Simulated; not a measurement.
# Interface layers in Ti/MgO/Ti, part 3 of 6

The clean Ti/MgO/Ti junction against two with a changed interface. Both electrodes are Ti hcp(0001); the barrier is MgO rock salt(111) (O and O faces). In the first transport cell, after relaxation, the nearest pair of electrode and barrier is Ti–O at 1.82 Å, along the normal, at the lower face and Ti–O at 1.81 Å, along the normal, at the upper one. Added layers are forced onto the same net, whatever their own spacing. All share a net of side 2.93 Å, which strains the lower electrode by +0.0 % and the barrier by -2.5 %, against typed lattice constants near PBE's. The first steps treat the bulk electrodes alone.

PBE DFT, plane waves, PAW files (the session's first sound run).

So far. Step 3 (Relaxation, 15 atoms): The largest force component on a free atom ends at 0.025 eV/Å. At one or more of this run's solves the program warned of density in the dipole ramp over its bound, where dipole, forces and levels can be off.

## Step 4: The open system: T(E), inserted clean, atomic planes in the barrier 7

This step: PBE DFT, plane waves, PAW files; ballistic transmission by layer matching between semi-infinite leads.

System of this step: Ti/MgO/Ti. The cell holds 29 atoms: 22 Ti, 4 O and 3 Mg. Cell: a = 2.930 Å, b = 2.930 Å, c = 71.569 Å, α = 90.0°, β = 90.0°, γ = 120.0°. Regions: left electrode, 11 atoms (11 Ti); barrier, 7 atoms (4 O and 3 Mg); right electrode, 11 atoms (11 Ti). Vacuum lies along c.

The relaxed core is set between ideal electrode layers (this cell holds 7 atomic planes between the electrodes; where that differs from the relaxed slab, whole periods were copied in or cut out without a new relaxation), which the solver continues as semi-infinite leads. A wide energy window on a coarse mesh (18×18) shows where the Fermi level lies against the barrier's bands; the projected density of states shows how far the metals' states reach in.

Contents of input.yaml:

```yaml
crystal:
  lattice:
    - [2.93, 0.0, 0.0]
    - [-1.465, 2.5374544331, 0.0]
    - [0.0, 0.0, 71.5692673854]
  atoms:
    - { symbol: Ti, position: [0.33333333, 0.66666667, 0.0978073446] }
    - { symbol: Ti, position: [0.0, 0.0, 0.1304114028] }
    - { symbol: Ti, position: [0.33333333, 0.66666667, 0.1630154609] }
    - { symbol: Ti, position: [0.0, 0.0, 0.195619519] }
    - { symbol: Ti, position: [0.33333333, 0.66666667, 0.2282235772] }
    - { symbol: Ti, position: [0.0, 0.0, 0.2608276353] }
    - { symbol: Ti, position: [0.33333333, 0.66666667, 0.2934316934] }
    - { symbol: Ti, position: [0.0, 0.0, 0.3260357516] }
    - { symbol: Ti, position: [0.33333333, 0.66666667, 0.3586398097] }
    - { symbol: Ti, position: [0.0, 0.0, 0.3912438678] }
    - { symbol: Ti, position: [0.33333333, 0.66666667, 0.4239357581] }
    - { symbol: O, position: [0.33333333, 0.66666667, 0.4493007747] }
    - { symbol: Mg, position: [0.66666667, 0.33333333, 0.4653705552] }
    - { symbol: O, position: [0.0, 0.0, 0.4827130861] }
    - { symbol: Mg, position: [0.33333333, 0.66666667, 0.5000151632] }
    - { symbol: O, position: [0.66666667, 0.33333333, 0.5173196679] }
    - { symbol: Mg, position: [0.0, 0.0, 0.5346615751] }
    - { symbol: O, position: [0.33333333, 0.66666667, 0.5507251838] }
    - { symbol: Ti, position: [0.33333333, 0.66666667, 0.5760796222] }
    - { symbol: Ti, position: [0.0, 0.0, 0.6087561322] }
    - { symbol: Ti, position: [0.33333333, 0.66666667, 0.6413601903] }
    - { symbol: Ti, position: [0.0, 0.0, 0.6739642484] }
    - { symbol: Ti, position: [0.33333333, 0.66666667, 0.7065683066] }
    - { symbol: Ti, position: [0.0, 0.0, 0.7391723647] }
    - { symbol: Ti, position: [0.33333333, 0.66666667, 0.7717764228] }
    - { symbol: Ti, position: [0.0, 0.0, 0.804380481] }
    - { symbol: Ti, position: [0.33333333, 0.66666667, 0.8369845391] }
    - { symbol: Ti, position: [0.0, 0.0, 0.8695885972] }
    - { symbol: Ti, position: [0.33333333, 0.66666667, 0.9021926554] }
kpoints:
  mp_grid: { grid: [12, 12, 1] }
scf:
  occupations: { method: fermi_dirac, width: 0.1 }
  max_iter: 150
hamiltonian:
  xc: pbe
output:
  transmission:
    kmesh: [18, 18]
    e_range: [-2, 3]
    de: 0.1
    leads: [[4, 6], [23, 25]]
  dos: { projected: true, e_range: [-6, 5], de: 0.05 }
  write_potential: true
  write_density: true
  volumetric_format: npy
```

Run with:

```sh
$ dft run input.yaml --threads 4 --pin off --max-ram 12288MiB --backend cpu --events-out ev --progress --plain --runs-dir out
```

Numbers of over 12 decimals in the logs are rounded to 6 here.

The program printed:

```text
[...]
Crystal: 29 atoms, lattice volume = 532.099 Å³
Basis set: ecut = 420 eV, 10271 PW (Γ)
Bands: 191, of which v1, the nominal top of the filled ones, is band 159 counted from 1 (158 counted from 0)
Symmetry: 6 space group operations
[...]
k-points: 19 of 144 (time reversal used)
[...]
SCF iter   1: F=—  HF=-63042.546343 eV  |F-HF|=—  |Δ(HF+E_count)|=         —  Δρ=1.90e-2  dr2=2.26e2  ethr=1.77e-3  ⟨swp⟩=9.0  Hψ=15460  notcnv=0
[...]
SCF iter  10: F=-63042.175017 eV  HF=-63042.175017 eV  |F-HF|=2.40e-8  |Δ(HF+E_count)|=   4.49e-8  Δρ=1.70e-6  dr2=3.57e-8  ethr=3.14e-11  ⟨swp⟩=3.1  Hψ=7363  notcnv=0
SCF 1 converged in 10 iterations: F = -63042.175017 eV  dr2 = 3.57e-8
[...]
transmission: 199 of 1961 steps passed
transmission: 395 of 1961 steps passed
[...]
transmission: 1961 of 1961 steps passed
WARN: The output density's exchange-correlation potential varies sharply where the density is thin. Do not read a vacuum level from v_tot or v_xc, or from such a field of the output density. On a cell that repeats whose density bears no net charge and no dipole along the vacuum's axis use v_es (v_loc + v_h of the components); under efield.dipole_correction with no amplitude use v_es + v_field, which holds any externa [...]
SCF converged after 10 iterations
Free energy (F): -63042.175017 eV
[...]
Internal energy: -63041.222391 eV  (E = F + TS)
E sigma→0 (E₀):  -63041.698704 eV
Entropy (-TS):   -0.952627 eV (-32.849 meV/atom)
Fermi energy:    10.172208 eV
[...]
--- Band table (eV; the first three rows and the last of 19) ---
  k-point 0: bands = [... 155 lower, 10.7645, 10.7771, 10.7779, 10.8376, 10.8383, 10.8383, 10.8384, 10.8384, ... 28 higher]
  k-point 1: bands = [... 155 lower, 10.6148, 10.6467, 10.6468, 10.6589, 10.6590, 10.6938, 10.6943, 10.7415, ... 28 higher]
  k-point 2: bands = [... 155 lower, 10.2371, 10.2766, 10.2772, 10.3799, 10.3802, 10.4864, 10.4912, 10.5458, ... 28 higher]
  k-point 18: bands = [... 155 lower, 9.4911, 9.7329, 9.7355, 9.9396, 9.9437, 10.0092, 10.0100, 10.0350, ... 28 higher]
--- Transmission ---
  basis      : 61 plane waves across, 53 finite elements along
  points     : 37, standing for a mesh of 18 x 18
  energies   : 51 from -2.000000 to 3.000000 eV about the Fermi level, 0.100000 eV apart; the leads are filled to 0.000000 eV, and channels, transmission and decay are at 0.000000 eV
  crystal 0  : Ti2, at the sites [4, 6], period 4.6669 Å, over 25.67 Å; its Hamiltonian steps by up to 14.2 meV
    offset         : up to 0.0000 Å between an atom of the period and one for which it stands
    channels       : 5.925926e-1 a spin
    conductance    : none, the energies end too early or step too widely for 300 K: set another output.transmission.e_range or a lower de, or, where they end at an eighth of basis.ecutwfc, a higher one
    slowest decay  : 0.0308 /Å at (0.2222, 0.2222)
[...]
channels       : 5.925926e-1 a spin
[...]
slowest decay  : 0.0304 /Å at (0.2222, 0.2222)
  junction   : crystal 0 to crystal 1, 19.14 to 51.04 Å
    transmission   : 8.752598e-5 a spin
[...]
```

It took 2.9 min on 4 threads of Arm Neoverse V2, shared host; peak memory 3.4 GiB; 12 min of CPU time.

The column dr2 measures how far the density is from self-consistency, as an energy; F and HF (Harris–Foulkes) agree once it is small.

This step gave:

| Item | Value |
| --- | --- |
| free energy | -63042.1750 eV |
| Fermi energy | 10.17 eV |
| level to which the leads are filled | 0 eV from the Fermi level |
| transmission at the Fermi level (a spin, zone mean) | 8.75e-5 |
| channels of the lower lead | 0.5926 |
| channels of the upper lead | 0.5926 |
| potential step in the lower lead | 14.2 meV |
| potential step in the upper lead | 14.2 meV |

One spin. Table of transmission, zone mean by energy, zero at the Fermi level:

```
energy (eV)  transmission, zone mean
      -2.00                   2.6e-4
      -1.80                   1.9e-5
      -1.50                   6.7e-6
      -1.30                   9.4e-6
      -1.00                   1.4e-5
      -0.80                   4.9e-5
      -0.60                   5.3e-5
      -0.30                   6.5e-5
      -0.10                   1.1e-4
       0.00                   8.8e-5
       0.10                   1.4e-4
       0.40                   1.6e-4
       0.60                   2.3e-4
       0.90                   1.3e-4
       1.10                   4.1e-4
       1.20                  0.00645
       1.30                  0.00144
       1.60                   1.8e-5
       1.80                   1.1e-5
       2.00                   1.1e-5
       2.10                   6.6e-4
       2.30                   1.1e-5
       2.50                   8.4e-6
       2.80                   5.4e-6
       3.00                   2.9e-5
```

One spin. The open channels, zone mean by energy, zero at the Fermi level:

```
energy (eV)  lower lead  upper lead
      -2.00       0.741       0.741
      -1.90       0.741       0.741
      -1.70       0.694       0.694
      -1.60       0.590       0.590
      -1.50       0.571       0.571
      -1.30       0.694       0.694
      -1.20       0.830       0.830
      -1.10       0.855       0.855
      -0.90        1.36        1.36
      -0.80        1.47        1.47
      -0.60        1.36        1.36
      -0.50        1.04        1.04
      -0.40       0.593       0.593
      -0.20       0.494       0.488
      -0.10       0.586       0.586
       0.00       0.593       0.593
       0.20       0.870       0.870
       0.30        1.17        1.17
       0.40        1.30        1.30
       0.60        1.35        1.35
       0.70        1.35        1.35
       0.80        1.26        1.26
       1.00        1.12        1.12
       1.10        1.06        1.06
       1.20        1.22        1.22
       1.40        1.06        1.06
       1.50        1.08        1.08
       1.60        1.11        1.11
       1.80        1.10        1.10
       1.90        1.10        1.10
       2.10        1.15        1.15
       2.20        1.13        1.13
       2.30        1.06        1.06
       2.50        1.15        1.15
       2.60        1.11        1.11
       2.70        1.30        1.30
       2.90        1.43        1.43
       3.00        1.73        1.73
```

Transmission over k1 and k2. At 0.0000 eV from the Fermi level.

Values in units of 1e-3, 12 rows by 16 columns, each cell a mean:
```
0.0 0.0 0.0 0.0 0.0 0.0 0.0 0.0 0.0 0.0 0.0 0.0 0.0 0.0 0.0 0.0
0.0 0.0 0.0 0.0 0.0 0.0 0.0 0.0 0.0 0.0 0.0 0.0 0.0 0.0 0.0 0.0
0.0 0.0 0.0 0.0 0.0 0.0 0.0 0.0 0.0 0.0 0.0 0.0 0.0 0.0 0.0 0.0
0.0 0.0 0.0 0.0 0.0 0.0 0.3 0.3 0.0 0.0 0.0 0.0 0.0 0.0 0.0 0.0
0.0 0.0 0.0 0.0 0.0 0.3 1.1 1.2 1.1 0.6 0.1 0.0 0.0 0.0 0.0 0.0
0.0 0.0 0.0 0.0 0.0 0.1 1.1 0.9 0.5 1.0 0.7 0.0 0.0 0.0 0.0 0.0
0.0 0.0 0.0 0.0 0.0 0.0 0.2 0.9 1.0 1.1 1.0 0.3 0.0 0.0 0.0 0.0
0.0 0.0 0.0 0.0 0.0 0.0 0.0 0.1 0.5 0.7 0.5 0.1 0.0 0.0 0.0 0.0
0.0 0.0 0.0 0.0 0.0 0.0 0.0 0.0 0.0 0.0 0.0 0.0 0.0 0.0 0.0 0.0
0.0 0.0 0.0 0.0 0.0 0.0 0.0 0.0 0.0 0.0 0.0 0.0 0.0 0.0 0.0 0.0
0.0 0.0 0.0 0.0 0.0 0.0 0.0 0.0 0.0 0.0 0.0 0.0 0.0 0.0 0.0 0.0
0.0 0.0 0.0 0.0 0.0 0.0 0.0 0.0 0.0 0.0 0.0 0.0 0.0 0.0 0.0 0.0
```
Columns: k1 (b1) from -0.5 to 0.444; rows upwards: k2 (b2) from -0.5 to 0.444.

Open channels of the lower lead over k1 and k2. At 0.0000 eV from the Fermi level.

Ten even steps from '0' (0.00) to '9' (2.00):
```
000000000000999990
000000000000999999
000000000000099999
900000000000099999
900000090000009999
000000555500000099
000009599959000000
000000599995000000
000000599999500000
000000059999500000
000000095999590000
099000000555500000
999990000009000000
999999000000000000
099999000000000000
099999900000000000
009999900000000000
000099000000099000
```
Columns: k1 (b1) from -0.5 to 0.444; rows upwards: k2 (b2) from -0.5 to 0.444.

Projected DOS an atom over height of the atomic layer and energy from the Fermi level. Layers: Ti Ti Ti Ti Ti Ti Ti Ti Ti Ti Ti O Mg O Mg O Mg O Ti Ti Ti Ti Ti Ti Ti Ti Ti Ti Ti; projections on atoms miss part of the total, and the computed bands can run out at the top of the range; a column is the mean of 2 neighbouring layers, the last of those left over.

Values in states/eV, 22 rows by 15 columns, each cell a mean:
```
2.09 1.84 1.79 1.84 1.78 0.85 0.01 0.00 0.06 1.75 1.74 1.81 1.87 1.61 2.71
1.76 0.85 0.76 0.71 0.73 0.27 0.00 0.00 0.02 0.60 0.72 0.74 0.77 0.97 2.47
1.19 0.87 0.90 0.92 1.00 0.35 0.00 0.00 0.02 0.83 0.96 0.90 0.86 0.86 1.59
1.72 2.00 1.93 1.94 2.03 0.62 0.00 0.00 0.04 1.54 2.04 1.93 1.97 1.88 1.66
1.71 1.43 1.44 1.44 1.30 0.56 0.00 0.00 0.03 1.15 1.38 1.46 1.42 1.54 1.82
1.04 0.99 1.05 1.05 0.98 0.47 0.00 0.00 0.02 0.96 0.99 1.06 1.03 1.00 1.06
0.99 1.25 1.24 1.26 1.11 0.38 0.00 0.00 0.01 0.90 1.23 1.23 1.28 1.14 0.89
1.26 1.33 1.33 1.32 1.45 0.54 0.00 0.00 0.02 1.28 1.35 1.33 1.32 1.39 1.08
1.02 1.04 1.06 1.07 1.16 0.56 0.00 0.00 0.02 1.17 1.06 1.06 1.07 1.10 0.85
0.79 0.95 0.92 0.91 0.97 0.35 0.06 0.05 0.03 0.81 0.94 0.92 0.91 0.98 0.60
0.58 0.77 0.79 0.79 0.71 0.31 0.34 0.34 0.06 0.59 0.78 0.79 0.79 0.71 0.48
0.33 0.41 0.42 0.41 0.40 0.25 0.65 0.66 0.10 0.34 0.41 0.41 0.41 0.39 0.29
0.28 0.29 0.29 0.31 0.29 0.69 1.12 1.12 0.43 0.34 0.30 0.30 0.31 0.29 0.28
0.24 0.26 0.25 0.24 0.26 0.96 1.41 1.41 0.81 0.31 0.26 0.25 0.24 0.25 0.25
0.17 0.21 0.19 0.21 0.20 0.99 1.19 1.18 0.85 0.24 0.21 0.19 0.20 0.20 0.15
0.18 0.20 0.23 0.22 0.21 1.13 1.01 1.01 0.95 0.32 0.20 0.22 0.22 0.20 0.17
0.14 0.15 0.14 0.14 0.16 0.67 0.40 0.41 0.56 0.21 0.14 0.15 0.14 0.15 0.12
0.11 0.13 0.12 0.13 0.14 0.61 0.35 0.37 0.51 0.18 0.14 0.12 0.14 0.13 0.08
0.10 0.11 0.13 0.12 0.11 1.00 0.37 0.38 0.83 0.23 0.11 0.12 0.12 0.12 0.06
0.07 0.09 0.09 0.09 0.09 0.95 0.37 0.41 0.80 0.22 0.09 0.09 0.09 0.10 0.04
0.04 0.08 0.08 0.08 0.08 0.43 0.20 0.22 0.36 0.12 0.08 0.08 0.08 0.07 0.02
0.01 0.05 0.05 0.05 0.03 0.48 0.24 0.26 0.42 0.08 0.04 0.05 0.05 0.03 0.01
```
Columns: height of the atomic layer (Å) from 8.17 to 64.6 (not evenly spaced); rows upwards: energy from the Fermi level (eV) from -6 to 0.35.

At the Fermi level the transmission is 8.8e-5, as a zone mean for one spin on this coarse mesh. At the Fermi level the layers of this cell's barrier hold from 0.0012 to 0.034 states an eV and atom. In the worse lead the potential repeats within 14 meV, which the program lets pass.

## Step 5: Conductance, inserted clean, atomic planes in the barrier 7

The conductance needs T(E) within ten thermal energies of the Fermi level, on steps under 1.5 kT, and a finer mesh (36×36), since the current can rest on few wavevectors.

input.yaml, as its differences from that of step 4:

```diff
@@ -44,9 +44,5 @@
   transmission:
-    kmesh: [18, 18]
-    e_range: [-2, 3]
-    de: 0.1
+    kmesh: [36, 36]
+    e_range: [-0.26, 0.27]
+    de: 0.0375
     leads: [[4, 6], [23, 25]]
-  dos: { projected: true, e_range: [-6, 5], de: 0.05 }
-  write_potential: true
-  write_density: true
-  volumetric_format: npy
```

The program printed:

```text
[...]
Crystal: 29 atoms, lattice volume = 532.099 Å³
Basis set: ecut = 420 eV, 10271 PW (Γ)
Bands: 191, of which v1, the nominal top of the filled ones, is band 159 counted from 1 (158 counted from 0)
Symmetry: 6 space group operations
[...]
k-points: 19 of 144 (time reversal used)
[...]
SCF iter   1: F=—  HF=-63042.546343 eV  |F-HF|=—  |Δ(HF+E_count)|=         —  Δρ=1.90e-2  dr2=2.26e2  ethr=1.77e-3  ⟨swp⟩=9.0  Hψ=15460  notcnv=0
[...]
SCF iter  10: F=-63042.175017 eV  HF=-63042.175017 eV  |F-HF|=2.40e-8  |Δ(HF+E_count)|=   4.49e-8  Δρ=1.70e-6  dr2=3.57e-8  ethr=3.14e-11  ⟨swp⟩=3.1  Hψ=7363  notcnv=0
SCF 1 converged in 10 iterations: F = -63042.175017 eV  dr2 = 3.57e-8
[...]
transmission: 668 of 6604 steps passed
transmission: 1328 of 6604 steps passed
[...]
transmission: 6604 of 6604 steps passed
SCF converged after 10 iterations
Free energy (F): -63042.175017 eV
[...]
Internal energy: -63041.222391 eV  (E = F + TS)
E sigma→0 (E₀):  -63041.698704 eV
Entropy (-TS):   -0.952627 eV (-32.849 meV/atom)
Fermi energy:    10.172208 eV
[...]
--- Band table (eV; the first three rows and the last of 19) ---
  k-point 0: bands = [... 155 lower, 10.7645, 10.7771, 10.7779, 10.8376, 10.8383, 10.8383, 10.8384, 10.8384, ... 28 higher]
  k-point 1: bands = [... 155 lower, 10.6148, 10.6467, 10.6468, 10.6589, 10.6590, 10.6938, 10.6943, 10.7415, ... 28 higher]
  k-point 2: bands = [... 155 lower, 10.2371, 10.2766, 10.2772, 10.3799, 10.3802, 10.4864, 10.4912, 10.5458, ... 28 higher]
  k-point 18: bands = [... 155 lower, 9.4911, 9.7329, 9.7355, 9.9396, 9.9437, 10.0092, 10.0100, 10.0350, ... 28 higher]
--- Transmission ---
  basis      : 61 plane waves across, 52 finite elements along
  points     : 127, standing for a mesh of 36 x 36
  filling    : by the input's occupations and mesh, since the crystals that have channels conduct as metals do. If one of these is a semiconductor, that mesh has misplaced its level
[...]
filled         : 35.4 meV under the level at which it is neutral
    channels       : 6.666667e-1 a spin
    conductance    : 6.8018e14 S/m² at 300 K; may be off by some 0.2 % by where its bands' edges are placed, 5.0 % from the k-mesh, 4.2 % from the distance to neutral
    slowest decay  : 0.0248 /Å at (0.2222, 0.2222)
[...]
filled         : 35.3 meV under the level at which it is neutral
    channels       : 6.666667e-1 a spin
[...]
slowest decay  : 0.0243 /Å at (0.2222, 0.2222)
  junction   : crystal 0 to crystal 1, 19.14 to 51.04 Å
    transmission   : 1.266881e-4 a spin
    conductance    : 1.2453e11 S/m² at 300 K (1.0803e11 on every other point, 1.2502e11 on every other energy)
    error estimate : 0.4 % from the energy spacing and 40.5 % from band edges of the leads and from resonances (wavevectors taken as independent; lower de), 13.6 % from the k-mesh, 24.9 % from the steps of its leads' Hamiltonians or their offsets (lay more layers), 8.3 % from the distance to neutral
    resistance     : 8.0288e0 Ω µm² beyond half of each lead's own
```

It took 3.7 min on 4 threads; peak memory 2.9 GiB.

This step gave:

```yaml
transmission_at_the_fermi_level_a_spin_zone_mean: 1.27e-4
channels_of_the_lower_lead: 0.6667
channels_of_the_upper_lead: 0.6667
ballistic_conductance_of_the_lower_lead: 6.80e14 S/m²
ballistic_conductance_of_the_upper_lead: 6.81e14 S/m²
junction_conductance: 1.25e11 S/m²
error_estimates_by_source_in_the_log_s_order: 0.4, 40.5, 13.6, 24.9, 8.3 %
resistance_area_product_beyond_the_leads: 8.029 Ω um²
```

One spin. The transmission, zone mean by energy, zero at the Fermi level:

```csv
energy (eV),"transmission, zone mean"
-0.260,7.2e-5
-0.223,7.4e-5
-0.185,7.9e-5
-0.147,8.9e-5
-0.110,9.5e-5
-0.072,9.8e-5
-0.035,1.0e-4
0.003,1.3e-4
0.040,1.3e-4
0.077,1.3e-4
0.115,1.4e-4
0.152,1.9e-4
0.190,1.7e-4
0.228,1.5e-4
0.265,4.6e-4
```

One spin. Table of open channels, zone mean, lower lead = upper lead by energy, zero at the Fermi level:

```
energy (eV)  open channels, zone mean, lower lead = upper lead
     -0.260                                              0.486
     -0.223                                              0.514
     -0.185                                              0.573
     -0.147                                              0.605
     -0.110                                              0.573
     -0.072                                              0.596
     -0.035                                              0.637
      0.003                                              0.667
      0.040                                              0.681
      0.077                                              0.699
      0.115                                              0.755
      0.152                                              0.843
      0.190                                              0.940
      0.228                                              0.991
      0.265                                               1.05
```

Transmission over k1 and k2. At 0.0025 eV from the Fermi level.

Ten even steps from '0' (0.00 × 1e-3) to '9' (1.89 × 1e-3), each cell a mean:
```
000000000000000000000000000000000000
000000000000000000000000000000000000
000000000000000000000000000000000000
000000000000000000000000000000000000
000000000000000000000000000000000000
000000000000000000000000000000000000
000000000001246652010000000000000000
000000000006124554224000000000000000
000000000009266666664640000000000000
000000000007267644456544000000000000
000000000002046642135662100000000000
000000000000234664334676150000000000
000000000000016456655676290000000000
000000000000000453466664180000000000
000000000000000002024553130000000000
000000000000000000012222100000000000
000000000000000000000000000000000000
000000000000000000000000000000000000
000000000000000000000000000000000000
000000000000000000000000000000000000
000000000000000000000000000000000000
000000000000000000000000000000000000
```
Columns: k1 (b1) from -0.5 to 0.472; rows upwards: k2 (b2) from -0.5 to 0.472.

G = 1.2e11 S/m² (1/G = 8.03 Ω µm²). Apart from band edges and resonances, the largest error estimate is 25 %, from the leads' potential steps. For edges and narrow resonances that could lie between the energies solved the program puts 40 %, while dropping every other energy moves G by 0.4 %. In the worse lead the potential repeats within 14 meV, which the program lets pass, though it still puts 25 % of error on the junction's conductance through them. By hand, Landauer's formula with T at one energy: G = (e²/h) ΣT / A = 3.874e-5 S × 2.5e-4 / 7.435 Å² = 1.3e11 S/m², with T summed over both spins. The printed value averages T over the Fermi window and is 0.94 times this.

(Continued in part 4 of 6.)

[Logs are printed without paths, hosts, clocks, repeated set-up lines and the standing remarks that a program may print on its own settings, such as how far it seeks lower states.]

[Hosts, paths, dates, database ids (printed as entryN), source tags and the programs' standing remarks are cut or masked in the printed files.]
